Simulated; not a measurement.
# Be10PtAu (Au on 50 % of the Pt sites, one arrangement): spectral function in the small cell's zone, part 3 of 3

Aim: the bands of Be10PtAu (Au on 50 % of the Pt sites, one arrangement) unfolded onto the small cell's zone, to see what the second element does to them. Spin–orbit coupling is left out of the bands unless a step names it.

DFT, PBE, plane-wave PAW, default files, scalar-relativistic (the session's first sound run).

So far: The starting structure; Relaxation; Unfolding onto the small cell.

The structure was built from a prototype and need not be the compound's stable phase.

### 3. Unfolding onto the small cell (continued)

Window up to 6.3 eV. Shell moments, by row:

| element | shell | occupied states an atom | centre of occupied part (eV) | rms width of occupied part (eV) | centre up to the window's top (eV) | rms width up to the window's top (eV) |
| --- | --- | --- | --- | --- | --- | --- |
| Au | 6s | 1.43 | -7.106 | 2.599 | -4.945 | 4.919 |
| Au | 6p* | 0.6446 | -3.342 | 2.047 | 1.286 | 3.874 |
| Au | 5d | 9.666 | -6.538 | 1.305 | -6.27 | 2.036 |
| Be | 2s | 1.173 | -6.314 | 2.757 | -3.342 | 5.187 |
| Pt | 6s | 1.379 | -6.952 | 2.572 | -4.786 | 4.918 |
| Pt | 6p* | 0.649 | -3.365 | 2.068 | 1.266 | 3.891 |
| Pt | 5d | 9.274 | -5.148 | 1.49 | -4.658 | 2.43 |
| Be | 2p* | 0.6221 | -3.201 | 1.898 | 1.39 | 3.771 |

Recipe: projected DOS times atomic cross section and asymmetry factor (linear light, 0° from the polarisation), occupied states only, Fermi edge at 77 K, a Lorentzian width of 0.05 eV growing by 0.08 eV per eV of binding energy, and a resolution of 0.2 eV. Curves are cut 10 eV under the photon energy, above any shell that the free atom's threshold puts out of reach, or at the lower edge of the window: 11.2 eV at 21.2 eV, 13.4 eV at 150 eV, 13.4 eV at 1486.7 eV, 13.4 eV at 8047.8 eV and 13.4 eV at 9251.7 eV. A star in tables and legends marks shells that hold the states left over by the projection (18.2 % of the filled ones), a stand-in for orbitals that the files don't project on. Matrix elements of the solid and inelastic losses aren't modelled, nor non-dipole terms, which matter above 3 keV.

Share of each shell in the spectrum's area (%), by photon energy:

| shell | 21.2 eV | 150 eV | 1486.7 eV | 8047.8 eV | 9251.7 eV |
| --- | --- | --- | --- | --- | --- |
| Au 6s | 0.2 | 1.0 | 1.1 | 3.6 | 4.3 |
| Au 5d | 28.4 | 34.9 | 51.3 | 50.0 | 49.3 |
| Be 2s | 26.4 | 34.6 | 1.5 | 0.5 | 0.5 |
| Pt 6s | 0.1 | 1.0 | 1.0 | 3.3 | 4.0 |
| Pt 5d | 36.2 | 27.7 | 44.8 | 41.8 | 41.1 |
| Be 2p* | 7.8 | 0.8 | 0.0 | 0.0 | 0.0 |

States with weight above 0.08 nearest the zero at Γ of the zone, within the window kept, -9.0 to 2.7 eV (levels that the program groups as degenerate share a row):

| E (eV) | weight, total |
| --- | --- |
| -5.70 | 0.37 |
| -5.21 | 0.30 |
| -5.16 | 0.33 |
| -4.26 | 1.00 |
| -1.23 | 0.60 |
| -0.94 | 1.98 |
| -0.53 | 0.42 |
| 1.88 | 0.99 |
| 2.40 | 1.98 |
| 2.44 | 0.98 |

States with weight above 0.08 nearest the zero at X of the zone, within the window kept, -9.0 to 2.7 eV (levels that the program groups as degenerate share a row):

| E (eV) | weight, total |
| --- | --- |
| -5.65 | 0.50 |
| -5.36 | 1.00 |
| -5.18 | 0.50 |
| -4.74 | 0.50 |
| -4.67 | 0.50 |
| -4.66 | 1.00 |
| -4.53 | 0.50 |
| -2.97 | 0.50 |
| -2.54 | 0.50 |
| -0.74 | 1.00 |

States with weight above 0.08 nearest the zero at U of the zone, within the window kept, -9.0 to 2.7 eV (levels that the program groups as degenerate share a row):

| E (eV) | weight, total |
| --- | --- |
| -5.54 | 0.36 |
| -5.36 | 0.20 |
| -4.75 | 0.74 |
| -4.55 | 0.76 |
| -3.99 | 0.11 |
| -3.74 | 0.76 |
| -3.44 | 0.34 |
| -2.42 | 0.38 |
| -2.26 | 0.61 |
| 0.05 | 0.98 |

States with weight above 0.08 nearest the zero at K of the zone, within the window kept, -9.0 to 2.7 eV (levels that the program groups as degenerate share a row):

| E (eV) | weight, total |
| --- | --- |
| -6.27 | 0.16 |
| -5.65 | 0.62 |
| -5.29 | 0.76 |
| -4.97 | 0.88 |
| -4.51 | 0.73 |
| -4.27 | 0.17 |
| -3.65 | 0.98 |
| -2.60 | 0.26 |
| -2.31 | 0.70 |
| 0.07 | 0.98 |

The largest force component on a free atom is 0.015 eV/Å, so the atoms are at rest for these settings too. At the Fermi level the DOS is 2.95 states/eV a cell.

### 4. With r²SCAN

This step: DFT, r2SCAN, plane-wave PAW, default files, scalar-relativistic.

The run is repeated with r²SCAN on the same cell, to see how much the levels hang on the functional.

input.yaml reads:

```yaml
crystal:
  lattice:
    - [6.02980207, 0.0, 0.0]
    - [0.0, 6.02980207, 0.0]
    - [0.0, 0.0, 6.02980207]
  atoms:
    - { symbol: Au, position: [0.0, 0.0, 0.0] }
    - { symbol: Pt, position: [0.5, 0.5, 0.0] }
    - { symbol: Au, position: [0.5, 0.0, 0.5] }
    - { symbol: Pt, position: [0.0, 0.5, 0.5] }
    - { symbol: Be, position: [0.626688448, 0.378704548, 0.626688448] }
    - { symbol: Be, position: [0.1233644285, 0.8709678523, 0.6233644285] }
    - { symbol: Be, position: [0.126688448, 0.378704548, 0.126688448] }
    - { symbol: Be, position: [0.6233644285, 0.8709678523, 0.1233644285] }
    - { symbol: Be, position: [0.626688448, 0.621295452, 0.373311552] }
    - { symbol: Be, position: [0.1233644285, 0.1290321477, 0.3766355715] }
    - { symbol: Be, position: [0.126688448, 0.621295452, 0.873311552] }
    - { symbol: Be, position: [0.6233644285, 0.1290321477, 0.8766355715] }
    - { symbol: Be, position: [0.373311552, 0.621295452, 0.626688448] }
    - { symbol: Be, position: [0.8766355715, 0.1290321477, 0.6233644285] }
    - { symbol: Be, position: [0.873311552, 0.621295452, 0.126688448] }
    - { symbol: Be, position: [0.3766355715, 0.1290321477, 0.1233644285] }
    - { symbol: Be, position: [0.373311552, 0.378704548, 0.373311552] }
    - { symbol: Be, position: [0.8766355715, 0.8709678523, 0.3766355715] }
    - { symbol: Be, position: [0.873311552, 0.378704548, 0.873311552] }
    - { symbol: Be, position: [0.3766355715, 0.8709678523, 0.8766355715] }
    - { symbol: Be, position: [0.75, 0.7374298262, 0.75] }
    - { symbol: Be, position: [0.25, 0.2625701738, 0.75] }
    - { symbol: Be, position: [0.25, 0.7374298262, 0.25] }
    - { symbol: Be, position: [0.75, 0.2625701738, 0.25] }
kpoints:
  mp_grid: { grid: [6, 6, 6] }
scf:
  occupations: { method: fermi_dirac, width: 0.05 }
  n_extra_bands: 25
hamiltonian:
  xc: r2scan
  pseudopotentials: { kind: paw }
output:
  forces: true
  stress: true
  eigenstates:
    kpoints:
      - [0.0, 0.0, 0.0]
      - [0.0, 0.0, -0.1]
      - [0.0, 0.0, -0.2]
      - [0.0, 0.0, -0.3]
      - [0.0, 0.0, -0.4]
      - [0.0, 0.0, -0.5]
      # [... 33 more points ...]
      - [0.25, 0.0, 0.0]
      - [0.125, 0.0, 0.0]
    e_range: [-9.0, 4.0]
    unfold: { supercell_matrix: [[-1, 1, 1], [1, -1, 1], [1, 1, -1]] }
```

Run with:

```console
$ dft run input.yaml --threads 4 --pin off --max-ram 12288MiB --backend cpu --events-out ev --progress --plain --runs-dir out
```

Numbers of over 12 decimals in the logs are rounded to 6 here.

The program printed:

```text
[...]
Crystal: 24 atoms, lattice volume = 219.235 Å³
Basis set: ecut = 500 eV, 5497 PW (Γ), exchange–correlation on 180×180×180 points (64 copies of the dense FFT grid, shifted against one another)
Bands: 82, of which v1, the nominal top of the filled ones, is band 57 counted from 1 (56 counted from 0)
Symmetry: 16 space group operations
[...]
k-points: 40 of 216 (time reversal used)
[...]
SCF iter   1: F=—  HF=-53274.123711 eV  |F-HF|=—  |Δ(HF+E_count)|=         —  Δρ=9.41e-3  dr2=3.75e-1  dr2_τ=6.25e-1  ethr=1.77e-3  ⟨swp⟩=9.1  Hψ=17887  notcnv=0  defer=351
[...]
SCF iter   8: F=-53274.257461 eV  HF=-53274.257461 eV  |F-HF|=3.62e-8  |Δ(HF+E_count)|=   7.64e-8  Δρ=2.27e-6  dr2=3.86e-8  dr2_τ=9.88e-10  ethr=8.77e-11  ⟨swp⟩=14.1  Hψ=16848  notcnv=0
SCF 1 converged in 8 iterations: F = -53274.257461 eV  dr2 = 3.86e-8
[...]
SCF converged after 8 iterations
Free energy (F): -53274.257461 eV
[...]
Internal energy: -53274.234917 eV  (E = F + TS)
E sigma→0 (E₀):  -53274.246189 eV
Entropy (-TS):   -0.022545 eV (-0.939 meV/atom)
Fermi energy:    12.948626 eV
[...]
--- Forces (eV/Å), atoms counted from 1 ---
  atom   1  Au    -0.00000000    -0.00000000    -0.00000000
  atom   2  Pt    -0.00000000     0.00000000     0.00000000
  atom   3  Au    -0.00000000    -0.00000000    -0.00000000
  atom   4  Pt    -0.00000000     0.00000000     0.00000000
  atom   5  Be     0.01389278    -0.03021473     0.01389278
  atom   6  Be     0.02049202    -0.01398952     0.02049202
  atom   7  Be     0.01389278    -0.03021473     0.01389278
  atom   8  Be     0.02049202    -0.01398952     0.02049202
  atom   9  Be     0.01389278     0.03021473    -0.01389278
  atom  10  Be     0.02049202     0.01398952    -0.02049202
  atom  11  Be     0.01389278     0.03021473    -0.01389278
  atom  12  Be     0.02049202     0.01398952    -0.02049202
  atom  13  Be    -0.01389278     0.03021473     0.01389278
  atom  14  Be    -0.02049202     0.01398952     0.02049202
  atom  15  Be    -0.01389278     0.03021473     0.01389278
  atom  16  Be    -0.02049202     0.01398952     0.02049202
  atom  17  Be    -0.01389278    -0.03021473    -0.01389278
  atom  18  Be    -0.02049202    -0.01398952    -0.02049202
  atom  19  Be    -0.01389278    -0.03021473    -0.01389278
  atom  20  Be    -0.02049202    -0.01398952    -0.02049202
  atom  21  Be    -0.00000000     0.02087780    -0.00000000
  atom  22  Be    -0.00000000    -0.02087780     0.00000000
  atom  23  Be    -0.00000000     0.02087780    -0.00000000
  atom  24  Be    -0.00000000    -0.02087780     0.00000000
  max |Σ_I F_I| component: 6.59e-17 eV/Å
--- Stress (GPa, compression-positive) ---
        0.195581       0.000000       0.000000
        0.000000       0.687620       0.000000
        0.000000       0.000000       0.195581
  P = ⅓ Tr σ = 0.3596 GPa (3.596 kbar)
--- Band table (eV; the first three rows and the last of 40) ---
  k-point 0: bands = [... 53 lower, 11.6376, 11.9397, 11.9397, 12.1567, 12.1567, 12.3629, 14.9566, 15.4814, ... 21 higher]
  k-point 1: bands = [... 53 lower, 11.3985, 11.5867, 11.7923, 12.2302, 12.2337, 12.3305, 14.6211, 15.3872, ... 21 higher]
  k-point 2: bands = [... 53 lower, 11.1667, 11.2479, 11.2645, 12.3868, 12.4121, 12.4122, 13.3295, 16.4115, ... 21 higher]
  k-point 39: bands = [... 53 lower, 10.5060, 10.6189, 10.6189, 14.2144, 14.2144, 14.5233, 14.5233, 14.5875, ... 21 higher]
```

The job ended after 46 s (4 threads of Intel Xeon Platinum 8488C (Sapphire Rapids), shared host; peak memory 1.5 GiB; 3 min of CPU time).

This step gave:

```
free energy             : -53274.2575 eV
energy at zero smearing : -53274.2462 eV
smearing term TS        : 0.02254 eV
Fermi energy            : 12.95 eV
pressure                : 0.3596 GPa
```

A(k,E), total over k along the path and E. Zero: Fermi level.

Values in eV⁻¹, 12 rows by 16 columns, each cell a mean:
```
2.56 0.13 0.01 0.01 0.01 0.18 0.98 1.07 2.21 3.15 2.16 1.42 1.13 0.87 0.27 0.01
0.40 0.16 0.02 0.01 0.02 0.13 0.89 0.44 0.64 0.18 0.73 1.40 1.25 0.50 0.04 0.02
0.10 0.67 0.10 0.04 0.06 0.73 0.16 0.65 0.12 0.10 0.09 0.08 0.07 0.50 0.21 0.05
1.27 0.32 0.88 0.90 0.91 0.20 0.05 0.65 1.08 1.42 0.32 0.06 0.04 0.10 1.00 0.91
1.67 1.10 0.08 0.11 0.11 0.09 0.21 0.39 1.27 1.45 1.73 0.68 0.10 0.41 0.73 0.16
0.11 1.53 0.42 0.45 0.84 0.95 1.12 0.70 0.68 0.18 0.56 1.32 1.63 0.68 0.16 0.70
0.09 0.43 2.03 0.64 0.27 0.75 0.96 1.24 0.10 0.09 0.51 0.98 1.25 1.07 0.25 0.36
0.99 0.97 1.32 1.51 1.64 1.20 0.87 0.80 1.04 1.00 0.87 0.21 0.20 0.86 1.03 1.24
0.70 0.58 0.83 2.26 2.05 1.60 1.43 0.99 0.63 0.70 0.77 1.63 1.68 1.71 2.50 2.51
0.77 1.17 2.09 2.04 1.56 1.37 1.53 1.39 1.06 0.78 1.31 1.33 1.29 1.26 1.08 1.65
3.28 2.69 1.13 0.43 0.86 1.29 1.39 2.34 3.02 3.26 2.54 1.90 1.84 1.40 0.69 0.74
0.32 0.62 1.31 1.79 1.81 1.34 1.49 0.72 0.33 0.33 0.63 0.75 0.20 0.94 2.50 1.82
```
Columns: k along the path (Å⁻¹) from 0 to 4.68 (not evenly spaced); rows upwards: E (eV) from -8.7 to 2.68.

Peaks of A(k,E) at the labelled points: for each region the eleven nearest the zero at most, each over 6 % of that point's highest, and the highest may be left out; weight and spread sum the levels within three half widths or 0.3 eV, so near peaks share levels. Peaks of the spectral function, the first 40 of 59 rows:

| point | weight on | E (eV) | A (1/eV) | weight near the peak | rms spread of levels (eV) |
| --- | --- | --- | --- | --- | --- |
| Γ | total | -7.46 | 5.865 | 1.726 | 0 |
| Γ | total | -7.08 | 5.628 | 2.125 | 0.06 |
| Γ | total | -6.04 | 1.36 | 0.372 | 0 |
| Γ | total | -5.48 | 1.945 | 0.622 | 0.028 |
| Γ | total | -4.48 | 3.233 | 0.999 | 0 |
| Γ | total | -1.3 | 2.606 | 2.585 | 0.128 |
| Γ | total | -1 | 6.529 | 1.982 | 0 |
| Γ | total | -0.6 | 1.717 | 0.418 | 0 |
| Γ | total | 2 | 3.46 | 0.993 | 0 |
| Γ | total | 2.54 | 9.129 | 2.958 | 0.021 |
| X | total | -8.48 | 3.378 | 1 | - |
| X | total | -8.06 | 3.401 | 1 | 0 |
| X | total | -6.72 | 3.389 | 1.5 | 0.087 |
| X | total | -5.98 | 2.184 | 1.5 | 0.14 |
| X | total | -5.68 | 3.889 | 1.5 | 0.094 |
| X | total | -5.5 | 2.685 | 1.5 | 0.094 |
| X | total | -4.98 | 6.156 | 2.5 | 0.081 |
| X | total | -3.16 | 1.704 | 0.5 | 0 |
| X | total | -2.7 | 1.699 | 0.5 | 0 |
| X | total | -0.8 | 3.179 | 1 | 0 |
| U | total | -6.62 | 1.581 | 0.783 | 0.124 |
| U | total | -6.38 | 1.807 | 0.783 | 0.124 |
| U | total | -5.94 | 3.159 | 1.21 | 0.099 |
| U | total | -5.04 | 2.925 | 1.49 | 0.104 |
| U | total | -4.84 | 2.959 | 1.49 | 0.104 |
| U | total | -4 | 2.665 | 0.886 | 0.089 |
| U | total | -3.66 | 1.341 | 0.333 | - |
| U | total | -2.4 | 2.275 | 0.989 | 0.081 |
| U | total | 0.06 | 3.146 | 0.983 | 0 |
| K | total | -7.18 | 1.791 | 0.635 | 0.117 |
| K | total | -6.76 | 2.235 | 0.73 | 0.05 |
| K | total | -6 | 2.254 | 0.614 | 0 |
| K | total | -5.6 | 2.883 | 0.761 | 0 |
| K | total | -5.28 | 3.217 | 0.887 | - |
| K | total | -4.78 | 2.672 | 0.898 | 0.098 |
| K | total | -3.9 | 3.205 | 0.977 | - |
| K | total | -2.76 | 1.09 | 0.256 | 0 |
| K | total | -2.46 | 2.411 | 0.771 | 0.051 |
| K | total | 0.08 | 3.14 | 0.985 | 0 |
| L | total | -6.2 | 1.916 | 0.5 | 0 |

### 5. Summary of results

```yaml
least_gap_of_the_main_run_on_its_meshes_and_path: under 0.05 eV or none
weight_of_the_stored_levels_near_the_edges_6_ev_each_way_at_most_held_by_levels_of_under_half_a_state: 17 %, in 6.2 levels a point
strongest_listed_peak_within_13_ev_of_the_zero_at_1486p7_ev: 5.5 eV binding, mostly Pt 5d
strongest_listed_peak_within_13_ev_of_the_zero_at_21p2_ev: 5.5 eV binding, mostly Pt 5d
au_5d_centre_of_the_filled_part: -6.54 eV (9.7 states an atom)
```

In words: In Be10PtAu (Au on 50 % of the Pt sites, one arrangement), 60 % of the unfolded weight of the stored levels near the edges (6 eV each way at most) lies in levels of weight 0.8 or more, which follow one band of the small cell, and 17 % in levels under 0.5; close or degenerate levels can share a band's weight without a visible splitting, and the cell has no clear gap on its mesh. At 21.2 eV the valence spectrum has its highest listed peaks within 10.8 eV at 3.3 eV (mixed, Pt 5d leading), 5.5 eV (Pt 5d) and 6.9 eV (Au 5d). At 1486.7 eV the valence spectrum has its highest listed peaks within 13 eV at 3.4 eV (Pt 5d), 5.5 eV (Pt 5d), 6.2 eV (Au 5d) and 6.9 eV (Au 5d). The shell named is the one with most of the intensity, cross sections included, not always the one with most states there. Semilocal functionals put filled localised shells such as Au 5d too near the top of the filled states. Spin–orbit coupling is left out, which matters for the heavy atoms here. Point labels of the unfolded spectra are those of the small cell's ideal zone; band tables of other cells use their own zones, and a strained cell shifts the points a little. One cell of 24 atoms and one direction of each star were sampled; over many such cells the split levels would merge into broadened bands.

[Logs are printed without paths, hosts, clocks, repeated set-up lines and the standing remarks that a program may print on its own settings, such as how far it seeks lower states.]

[Hosts, paths, dates, database ids (printed as entryN), source tags and the programs' standing remarks are cut or masked in the printed files.]

[Maps of the electrostatic potential energy from the program leave out the sawtooth potential of an applied field or a dipole correction, so their vacuum need not be flat; work functions include it.]
